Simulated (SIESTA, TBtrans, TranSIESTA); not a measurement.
**Transport through V chain with one bond drawn out by 0.9 Å**

Aim: the current through V chain with one bond drawn out by 0.9 Å as the bias grows, with the potential solved under bias. The current runs along the third cell vector; the first and last atoms are layers of the leads.

Main program and level: SIESTA 5.4.2, TranSIESTA 5.4.2 and TBtrans 5.4.2; PBE, numerical atomic orbitals (DZP), PseudoDojo norm-conserving files converted to PSML; Green functions with half-infinite leads, in the first sound run; inputs show where later runs differ.

## Step 1: Set-up

The cell holds 12 atoms: 12 V. Its edges and angles: a = 9.000 Å, b = 9.000 Å, c = 27.300 Å, α = 90.0°, β = 90.0°, γ = 90.0°. Regions: left electrode layer, 4 atoms (4 V); scattering region, 4 atoms (4 V); right electrode layer, 4 atoms (4 V). Vacuum lies along a and b. The structure's axis is c.

Coordinates:

```xyz
12
Lattice="9.0000 0.0000 0.0000 0.0000 9.0000 0.0000 0.0000 0.0000 27.3000" Properties=species:S:1:pos:R:3
V     4.5000    4.5000    1.1000
V     4.5000    4.5000    3.3000
V     4.5000    4.5000    5.5000
V     4.5000    4.5000    7.7000
V     4.5000    4.5000    9.9000
V     4.5000    4.5000   12.1000
V     4.5000    4.5000   15.2000
V     4.5000    4.5000   17.4000
V     4.5000    4.5000   19.6000
V     4.5000    4.5000   21.8000
V     4.5000    4.5000   24.0000
V     4.5000    4.5000   26.2000
```

## Step 2: The electrode

First the electrode alone: a periodic run of one principal layer, saved for the self-energies. Its Fermi level is the reference for all that follows.

The input, ELEC.fdf:

```
SystemLabel ELEC
NumberOfAtoms 4
NumberOfSpecies 1
%block ChemicalSpeciesLabel
  1 23 V
%endblock ChemicalSpeciesLabel
LatticeConstant 1.0 Ang
%block LatticeVectors
  9.000000 0.000000 0.000000
  0.000000 9.000000 0.000000
  0.000000 0.000000 8.800000
%endblock LatticeVectors
AtomicCoordinatesFormat Ang
%block AtomicCoordinatesAndAtomicSpecies
  4.500000 4.500000 1.100000 1
  4.500000 4.500000 3.300000 1
  4.500000 4.500000 5.500000 1
  4.500000 4.500000 7.700000 1
%endblock AtomicCoordinatesAndAtomicSpecies
%block DM.InitSpin
  1 2.00
  2 2.00
  3 2.00
  4 2.00
%endblock DM.InitSpin
XC.Functional GGA
XC.Authors PBE
PAO.BasisSize DZP
PAO.EnergyShift 0.01 Ry
PAO.SplitNorm 0.15
Mesh.Cutoff 300 Ry
ElectronicTemperature 300 K
Spin polarized
MaxSCFIterations 200
SCF.MustConverge true
SCF.DM.Tolerance 0.0001
SCF.H.Tolerance 0.001 eV
SCF.Mixer.Method Pulay
SCF.Mixer.Weight 0.05
SCF.Mixer.History 10
WriteMullikenPop 1
%block kgrid.MonkhorstPack
  1 0 0 0.0
  0 1 0 0.0
  0 0 36 0.0
%endblock kgrid.MonkhorstPack
Diag.ParallelOverK true
TS.HS.Save true
TS.DE.Save true
```

Launch:

```console
$ OMP_NUM_THREADS=1 mpirun -n 4 siesta ELEC.fdf > main.lead.out
```

The log of the run:

```text
[set-up: chosen lines alone; mixer, timer, moment and ruler lines and repeats of a warning are left out throughout]
                           *  WELCOME TO SIESTA  *
reinit: Reading from file ELEC.fdf
reinit: System Label: ELEC
Semicore shell(s) with  8 electrons included in the valence for V
%block PAO.Basis                 # Define Basis set
# WARNING: This information might be incomplete!
V                     5                    # Species label, number of l-shells
 n=3   0   1                         # n, l, Nzeta
   2.705
   1.000
 n=4   0   2                         # n, l, Nzeta
   7.341      5.463
   1.000      1.000
 n=3   1   1                         # n, l, Nzeta
   3.021
   1.000
 n=4   1   1                         # n, l, Nzeta
   7.341
   1.000
 n=3   2   2                         # n, l, Nzeta
   4.839      3.154
   1.000      1.000
%endblock PAO.Basis
siesta: System type = chain
initatomlists: Number of atoms, orbitals, and projectors:      4    76    72
redata: Spin configuration                          = collinear
redata: Mesh Cutoff                                 =   300.0000 Ry
redata: Max. number of SCF Iter                     =      200
Total number of electrons:    52.000000
siesta: k-grid: Number of k-points = 19
Attempting to read DM from file... Failed...
InitMesh: MESH = 96 x 96 x 96 = 884736
InitMesh: Mesh cutoff (required, used) =   300.000   314.456 Ry
[...]
iscf     Eharris(eV)        E_KS(eV)     FreeEng(eV)     dDmax    Ef(eV) dHmax(eV)
   scf:    1    -7998.170414    -8011.143955    -8011.164760  0.601361 -3.549954  1.447752
   scf:    2    -8011.361613    -8011.253604    -8011.274104  0.012416 -3.533213  1.400092
   scf:    3    -8012.365434    -8011.869096    -8011.890049  0.115426 -3.369825  0.951886
   scf:    4    -8012.024270    -8011.952534    -8011.973908  0.026063 -3.194341  0.315984
   scf:    5    -8011.967876    -8011.968506    -8011.990332  0.041683 -3.036064  0.350203
   scf:    6    -8012.000979    -8011.986199    -8012.007541  0.020392 -3.033743  0.193244
   scf:    7    -8011.985877    -8011.986488    -8012.008042  0.004731 -3.049730  0.077225
   scf:    8    -8011.990415    -8011.988410    -8012.009995  0.007251 -3.045000  0.128101
   scf:    9    -8011.983988    -8011.987579    -8012.009267  0.007418 -3.098680  0.158938
   scf:   10    -8011.988972    -8011.988295    -8012.009978  0.001675 -3.092954  0.125831
   scf:   11    -8011.989779    -8011.989527    -8012.011076  0.008643 -3.062349  0.046930
   scf:   12    -8011.989609    -8011.989570    -8012.011131  0.000459 -3.064286  0.036491
   scf:   13    -8011.989589    -8011.989572    -8012.011133  0.000843 -3.066598  0.035486
   scf:   14    -8011.989653    -8011.989616    -8012.011187  0.000424 -3.069222  0.020681
   scf:   15    -8011.989634    -8011.989626    -8012.011202  0.000184 -3.070391  0.013928
   scf:   16    -8011.989635    -8011.989632    -8012.011215  0.000342 -3.072496  0.002677
   scf:   17    -8011.989633    -8011.989632    -8012.011215  0.000171 -3.073067  0.000742
   scf:   18    -8011.989631    -8011.989632    -8012.011215  0.000089 -3.072987  0.000297
SCF Convergence by DM+H criterion
max |DM_out - DM_in|         :     0.0000892350
max |H_out - H_in|      (eV) :     0.0002970833
SCF cycle converged after 18 iterations
[...]
siesta: E_KS(eV) =            -8011.9896
[...]
Max    0.000000    constrained
[...]
siesta: Final energy (eV):
siesta:  Band Struct. =   -1589.625885
siesta:       Kinetic =    3408.343700
siesta:       Hartree =    6446.476551
siesta:         Edftu =       0.000000
siesta:       Eso     =       0.000000
siesta:    Ext. field =       0.000000
siesta:         Exch. =   -1173.762262
siesta:         Corr. =     -71.681546
siesta:     Bulk bias =       0.000000
siesta:   Exch.-corr. =   -1245.443808
siesta:  Ion-electron =  -16634.969481
siesta:       Ion-ion =      13.603406
siesta:       Ekinion =       0.000000
siesta: D3 dispersion =       0.000000
siesta:         Total =   -8011.989632
siesta:         Fermi =      -3.072987
[...]
WARNING: BASIS_ENTHALPY and BASIS_HARRIS_ENTHALPY files are deprecated. They will be removed in future releases.
[...]
Mulliken Atomic Populations:
Atom #   charge [q] valence [e]      Sz [e]  Species
     1     0.000000   13.000000    1.632917  V
     2    -0.000000   13.000000    1.632919  V
     3     0.000000   13.000000    1.632917  V
     4    -0.000000   13.000000    1.632919  V
-------------------------------------------
 Total    -0.000000                6.531672
[...]
Job completed
Job completed
```

Wall time 6.2 s (4 MPI ranks of Arm Neoverse V2, shared host); peak memory 0.74 GiB.

This step gave:

* free energy: -8012.0112 eV
* Fermi energy: -3.073 eV
* orbitals: 76
* largest coupling past the next principal layer: 0 eV

SIESTA lists orbital radii in bohr. The longest on the lead's atoms, 7.34 bohr, is 3.88 Å, so two such orbitals overlap up to 7.77 Å; the nearest atoms of layers two apart are 11.00 Å apart. The projectors of the pseudopotentials let the Hamiltonian reach a little farther than the overlap.

A principal layer may touch only the next one. The stored Hamiltonian has no element past the next layer.

## Step 3: Self-consistent junction, 0 V

This step: PBE, numerical atomic orbitals (DZP), PseudoDojo norm-conserving files converted to PSML; open system by non-equilibrium Green functions (TranSIESTA 5.4.2).

Now the junction itself. A periodic cycle gives a start, then the density is found from Green functions with open boundaries, summed on a complex contour that starts below the deepest valence shell.

The input, DEV.fdf:

```
SystemLabel DEV
NumberOfAtoms 12
NumberOfSpecies 1
%block ChemicalSpeciesLabel
  1 23 V
%endblock ChemicalSpeciesLabel
LatticeConstant 1.0 Ang
%block LatticeVectors
  9.000000 0.000000 0.000000
  0.000000 9.000000 0.000000
  0.000000 0.000000 27.300000
%endblock LatticeVectors
AtomicCoordinatesFormat Ang
%block AtomicCoordinatesAndAtomicSpecies
  4.500000 4.500000 1.100000 1
  4.500000 4.500000 3.300000 1
  4.500000 4.500000 5.500000 1
  4.500000 4.500000 7.700000 1
  4.500000 4.500000 9.900000 1
  4.500000 4.500000 12.100000 1
  4.500000 4.500000 15.200000 1
  4.500000 4.500000 17.400000 1
  4.500000 4.500000 19.600000 1
  4.500000 4.500000 21.800000 1
  4.500000 4.500000 24.000000 1
  4.500000 4.500000 26.200000 1
%endblock AtomicCoordinatesAndAtomicSpecies
%block DM.InitSpin
  1 2.00
  2 2.00
  3 2.00
  4 2.00
  5 2.00
  6 2.00
  7 2.00
  8 2.00
  9 2.00
  10 2.00
  11 2.00
  12 2.00
%endblock DM.InitSpin
XC.Functional GGA
XC.Authors PBE
PAO.BasisSize DZP
PAO.EnergyShift 0.01 Ry
PAO.SplitNorm 0.15
Mesh.Cutoff 300 Ry
ElectronicTemperature 300 K
Spin polarized
MaxSCFIterations 200
SCF.MustConverge true
SCF.DM.Tolerance 0.002
SCF.H.Tolerance 0.03 eV
TS.SCF.DM.Tolerance 0.0001
TS.SCF.H.Tolerance 2.205e-04 Ry
SCF.Mixer.Method Pulay
SCF.Mixer.Weight 0.05
SCF.Mixer.History 10
WriteMullikenPop 1
%block kgrid.MonkhorstPack
  1 0 0 0.0
  0 1 0 0.0
  0 0 6 0.0
%endblock kgrid.MonkhorstPack
%block TS.Elecs
  Left
  Right
%endblock TS.Elecs
%block TS.Elec.Left
  HS ELEC.TSHS
  DM-init bulk
  chemical-potential Left
  semi-inf-direction -A3
  electrode-position 1
  bulk true
  Eta 0.0001 eV
  Out-of-core true
  tbt.Out-of-core false
%endblock TS.Elec.Left
%block TS.Elec.Right
  HS ELEC.TSHS
  DM-init bulk
  chemical-potential Right
  semi-inf-direction +A3
  electrode-position end -1
  bulk true
  Eta 0.0001 eV
  Out-of-core true
  tbt.Out-of-core false
%endblock TS.Elec.Right
%block TS.ChemPots
  Left
  Right
%endblock TS.ChemPots
%block TS.ChemPot.Left
  mu V/2
  contour.eq
    begin
      C-Left
      T-Left
    end
%endblock TS.ChemPot.Left
%block TS.Contour.C-Left
  part circle
  from -90.0 eV + V/2 to -10 kT + V/2
  points 40
  method g-legendre
%endblock TS.Contour.C-Left
%block TS.Contour.T-Left
  part tail
  from prev to inf
  points 10
  method g-fermi
%endblock TS.Contour.T-Left
%block TS.ChemPot.Right
  mu -V/2
  contour.eq
    begin
      C-Right
      T-Right
    end
%endblock TS.ChemPot.Right
%block TS.Contour.C-Right
  part circle
  from -90.0 eV - V/2 to -10 kT - V/2
  points 40
  method g-legendre
%endblock TS.Contour.C-Right
%block TS.Contour.T-Right
  part tail
  from prev to inf
  points 10
  method g-fermi
%endblock TS.Contour.T-Right
TS.Elecs.Neglect.Principal true
TS.Contours.Eq.Pole 2.5 eV
%block TS.Contours.nEq
  neq
%endblock TS.Contours.nEq
%block TS.Contour.nEq.neq
  part line
  from -|V|/2 - 5 kT to |V|/2 + 5 kT
  delta 0.02 eV
  method mid-rule
%endblock TS.Contour.nEq.neq
SaveElectrostaticPotential true
DM.UseSaveDM true
SolutionMethod transiesta
TS.Voltage 0 eV
TS.SCF.dQ.Converge false
TS.Contours.nEq.Eta 0.005 eV
```

Launch:

```console
$ OMP_NUM_THREADS=1 mpirun -n 4 siesta DEV.fdf > main.scf0.out
```

The log of the run:

```text
[set-up: chosen lines alone; mixer, timer, moment and ruler lines and repeats of a warning are left out throughout]
                           *  WELCOME TO SIESTA  *
reinit: Reading from file DEV.fdf
reinit: System Label: DEV
Semicore shell(s) with  8 electrons included in the valence for V
# WARNING: This information might be incomplete!
siesta: System type = chain
initatomlists: Number of atoms, orbitals, and projectors:     12   228   216
redata: Spin configuration                          = collinear
redata: Mesh Cutoff                                 =   300.0000 Ry
redata: Max. number of SCF Iter                     =      200
Total number of electrons:   156.000000
siesta: k-grid: Number of k-points = 4
ts: Voltage                                         =    0.0000 Volts
ts: Electronic temperature                          =  300.000000 K
ts: Solution method                                 =    BTD
ts:           >> Electrodes <<
ts: >> Left
ts:   Semi-infinite direction for electrode         = negative wrt. E3
ts:   Chemical shift                                =    0.000000 eV
ts:   Electronic temperature                        =  300.000000 K
ts:   Bulk H, S in electrode region                 =    T
ts: >> Right
ts:   Semi-infinite direction for electrode         = positive wrt. E3
ts:   Chemical shift                                =    0.000000 eV
ts:   Electronic temperature                        =  300.000000 K
ts:   Bulk H, S in electrode region                 =    T
ts:            >> Residual contour <<
ts:    Number of poles                              =   16
ts:          >> Equilibrium contour <<
 Left principal cell is perfect!
 Right principal cell is perfect!
Attempting to read DM, EDM from TSDE file... Failed...
Attempting to read DM from file... Failed...
transiesta: Initialization run using siesta
InitMesh: MESH = 96 x 96 x 288 = 2654208
InitMesh: Mesh cutoff (required, used) =   300.000   307.583 Ry
[...]
iscf     Eharris(eV)        E_KS(eV)     FreeEng(eV)     dDmax    Ef(eV) dHmax(eV)
   scf:    1   -23868.726886   -23989.584885   -23989.622367  0.602007 -3.451679 39.068720
   scf:    2   -23199.554729   -23811.584920   -23811.650716  0.998763 -3.749103 89.492053
   scf:    3   -24061.883160   -24018.575484   -24018.608231  0.396106 -3.539917 17.557421
   scf:    4   -24034.873301   -24033.357655   -24033.398621  0.266601 -3.544271  2.792483
   scf:    5   -24033.850675   -24033.639838   -24033.684084  0.015396 -3.533733  2.068130
   scf:    6   -24034.449958   -24034.066391   -24034.122819  0.037589 -3.515793  2.099629
   scf:    7   -24035.544078   -24035.183982   -24035.268627  0.220759 -3.354039  2.835053
   scf:    8   -24035.537433   -24035.385676   -24035.468439  0.019585 -3.352599  2.503889
   scf:    9   -24034.611175   -24035.075687   -24035.159272  0.041737 -3.322630  2.846632
   scf:   10   -24026.909222   -24033.388279   -24033.457909  0.208793 -3.246994  4.127881
   scf:   11   -24035.275625   -24035.548003   -24035.628489  0.140164 -3.222280  2.692094
   scf:   12   -24035.088518   -24035.424789   -24035.506588  0.049143 -3.215390  2.995918
[... 107 further cycles ...]
ts-scf:   27   -30890.701135   -30890.703868   -30890.703868  0.000676 -3.134239  0.005652
ts-q:         D        E1        C1        E2        C2         dQ    Qup-Qdn
ts-q:    51.183    50.966     0.915    50.966     0.915 -0.212E-01  0.197E+02
ts-scf:   28   -30890.704843   -30890.704358   -30890.704358  0.000299 -3.134239  0.004959
ts-q:    51.183    50.966     0.915    50.966     0.915 -0.213E-01  0.197E+02
ts-scf:   29   -30890.708543   -30890.706462   -30890.706462  0.000233 -3.134239  0.005000
ts-q:    51.184    50.966     0.914    50.966     0.914 -0.212E-01  0.197E+02
ts-scf:   30   -30890.709635   -30890.708042   -30890.708042  0.000448 -3.134239  0.003161
ts-q:    51.184    50.966     0.914    50.966     0.914 -0.214E-01  0.197E+02
ts-scf:   31   -30890.701239   -30890.704655   -30890.704655  0.000642 -3.134239  0.002446
ts-q:    51.185    50.966     0.914    50.966     0.914 -0.215E-01  0.197E+02
ts-scf:   32   -30890.701691   -30890.703176   -30890.703176  0.000340 -3.134239  0.001432
ts-q:    51.186    50.966     0.913    50.966     0.913 -0.216E-01  0.197E+02
ts-scf:   33   -30890.699093   -30890.701142   -30890.701142  0.000436 -3.134239  0.001044
ts-q:    51.188    50.966     0.912    50.966     0.912 -0.216E-01  0.197E+02
ts-scf:   34   -30890.699205   -30890.700175   -30890.700175  0.000387 -3.134239  0.000895
ts-q:    51.188    50.966     0.912    50.966     0.912 -0.217E-01  0.197E+02
ts-scf:   35   -30890.691927   -30890.696059   -30890.696059  0.000220 -3.134239  0.000929
ts-q:    51.188    50.966     0.912    50.966     0.912 -0.217E-01  0.197E+02
ts-scf:   36   -30890.693795   -30890.694930   -30890.694930  0.000252 -3.134239  0.000760
ts-q:    51.189    50.966     0.912    50.966     0.912 -0.218E-01  0.197E+02
ts-scf:   37   -30890.692079   -30890.693509   -30890.693509  0.000268 -3.134239  0.000759
ts-q:    51.189    50.966     0.912    50.966     0.912 -0.217E-01  0.197E+02
ts-scf:   38   -30890.694367   -30890.693934   -30890.693934  0.000074 -3.134239  0.000731
SCF Convergence by DM+H criterion
max |DM_out - DM_in|         :     0.0000736581
max |H_out - H_in|      (eV) :     0.0007314071
     Q(TS) - Q(dev)          :    -0.0217489335
SCF cycle converged after 38 iterations
[...]
siesta: E_KS(eV) =           -24033.7505
[...]
Max    1.894633    constrained
[...]
Max    1.894633    constrained
[...]
transiesta: Charge distribution, target =    156.00000
Total charge                  [Q]  :     87.83466     68.14359    155.97825
Device                        [D]  :     29.13810     22.05067
Left                          [E1] :    28.70102     22.26520
Left                 / device [C1] :     0.36485      0.54678
Right                         [E2] :    28.70102     22.26520
Right                / device [C2] :     0.36484      0.54678
Other                         [O]  :      0.56482      0.46897
Excess charge                [dQ]  : -2.17489E-02
[...]
siesta: Final energy (eV):
siesta:  Band Struct. =   -4781.317927
siesta:       Kinetic =   10236.421418
siesta:       Hartree =   19093.063433
siesta:         Edftu =       0.000000
siesta:       Eso     =       0.000000
siesta:    Ext. field =       0.000000
siesta:         Exch. =   -3523.200321
siesta:         Corr. =    -214.252567
siesta:     Bulk bias =       0.000000
siesta:   Exch.-corr. =   -3737.452887
siesta:  Ion-electron =  -49434.699921
siesta:       Ion-ion =    -191.082560
siesta:       Ekinion =       0.000000
siesta: D3 dispersion =       0.000000
siesta:         Total =  -24033.750517
ts:         E-dN  =       0.000000
ts:     Band Stru =   -1600.289050
ts:       Kinetic =    3430.325316
ts:      Ion-elec =  -49485.547236
ts:         Total =  -30890.693934
siesta:         Fermi =      -3.134239
siesta: Atomic forces (eV/Ang):
siesta:      1    0.000000   -0.000000   -0.002968
siesta:      2   -0.000000    0.000000   -0.019333
siesta:      3   -0.000000   -0.000000   -0.541777
siesta:      4   -0.000000    0.000000   -1.187404
siesta:      5    0.000000   -0.000000    1.894572
siesta:      6    0.000000   -0.000000   -0.835909
siesta:      7   -0.000000   -0.000000    0.835933
siesta:      8   -0.000000   -0.000000   -1.894633
siesta:      9    0.000000    0.000000    1.187460
siesta:     10   -0.000000   -0.000000    0.541783
siesta:     11   -0.000000   -0.000000    0.019320
siesta:     12   -0.000000    0.000000    0.002957
siesta: ----------------------------------------
siesta:    Tot   -0.000000   -0.000000   -0.000000
[...]
WARNING: BASIS_ENTHALPY and BASIS_HARRIS_ENTHALPY files are deprecated. They will be removed in future releases.
[...]
Mulliken Atomic Populations:
Atom #   charge [q] valence [e]      Sz [e]  Species
     1     0.000000   13.000000    1.632917  V
     2     0.000025   12.999975    1.632926  V
     3     0.009740   12.990260    1.618804  V
     4     0.051308   12.948692    1.508135  V
     5    -0.124309   13.124309    0.220108  V
     6     0.074106   12.925894    3.232646  V
     7     0.074109   12.925891    3.232642  V
     8    -0.124309   13.124309    0.220106  V
     9     0.051312   12.948688    1.508129  V
    10     0.009741   12.990259    1.618805  V
    11     0.000025   12.999975    1.632925  V
    12    -0.000000   13.000000    1.632919  V
-------------------------------------------
 Total     0.021749               19.691061
[...]
dhscf: Vacuum level (max, mean) =   -0.193755   -0.244811 eV
[...]
Job completed
Job completed
```

Elapsed: 2 min, on 4 MPI ranks; peak memory 1.2 GiB.

This step gave:

```
orbitals                         : 228
excess charge of the open region : -0.0217 e
```

Mulliken moment by atom:

```csv
atom,Mulliken moment (μB)
V1,1.63
V2,1.63
V3,1.62
V4,1.51
V5,0.22
V6,3.23
V7,3.23
V8,0.22
V9,1.51
V10,1.62
V11,1.63
V12,1.63
```

The open region is not held to a fixed charge; it ends 0.022 electron under neutrality, which is small.

(Continued in part 2 of 5.)

[Logs are printed without paths, hosts, clocks, repeated set-up lines and the standing remarks that a program may print on its own settings, such as how far it seeks lower states.]

[Hosts, paths, dates, database ids (printed as entryN), source tags and the programs' standing remarks are cut or masked in the printed files.]

[The hand estimate by Mott's formula is printed only where it lies within 25 % of the full integral.]
